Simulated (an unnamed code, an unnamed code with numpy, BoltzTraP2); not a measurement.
Entries from a set of simulations; values are calculated unless marked as measured.

```xyz
2
Lattice="0.000 3.097 3.097 3.097 0.000 3.097 3.097 3.097 0.000" Properties=species:S:1:pos:R:3 pbc="T T T" subject="LuAs (invented, zincblende type): polar coupling, polarons and model mobilities" method="DFT LDA, scalar-relativistic, plane waves, PAW" program="unnamed code and the unnamed code with numpy post-processing" settings_of_one_run="cutoff 420 eV, 8×8×8 k-mesh, fixed occupations" cost="3 runs, 92 s in all on 2 threads of Arm Neoverse V2, shared host (the runs of this entry)" notes="The structure was built from a prototype and need not be the compound’s stable phase. The continuum model cannot tell whether a carrier traps itself on a few atoms, as holes do in many halides and oxides. These are closed-form models on parabolic, isotropic bands, good for trends. They leave out intervalley, optical deformation and piezoelectric scattering, so where polar coupling is weak the mobilities can be several times too high, for holes up to ten times. Semilocal functionals usually give gaps that are too small, and light masses that are too light along with them. Spin–orbit coupling is left out, which can shift and split bands of the heavier elements. The structure was built on a prototype and is not known to exist; its stability against other structures was not tested." electron_polaron="α = 1.05, binding 30.4 meV, Hellwarth mobility (polar modes) 16.6 cm²/Vs at 300 K" hole_polaron="α = 1.09, binding 31.6 meV, Hellwarth mobility (polar modes) 13.4 cm²/Vs at 300 K" froehlich_estimate_of_the_gap_shift="-60.9 meV, zero-point, weak-coupling estimate"
Lu    0.000    0.000    0.000
As    4.646    4.646    4.646
```

[Launcher and loader lines and one remark on files are left out of these logs.]

[Logs are printed without paths, hosts, clocks, repeated set-up lines and the standing remarks that a program may print on its own settings, such as how far it seeks lower states.]

[Hosts, paths, dates, database ids (printed as entryN), source tags and the programs' standing remarks are cut or masked in the printed files.]
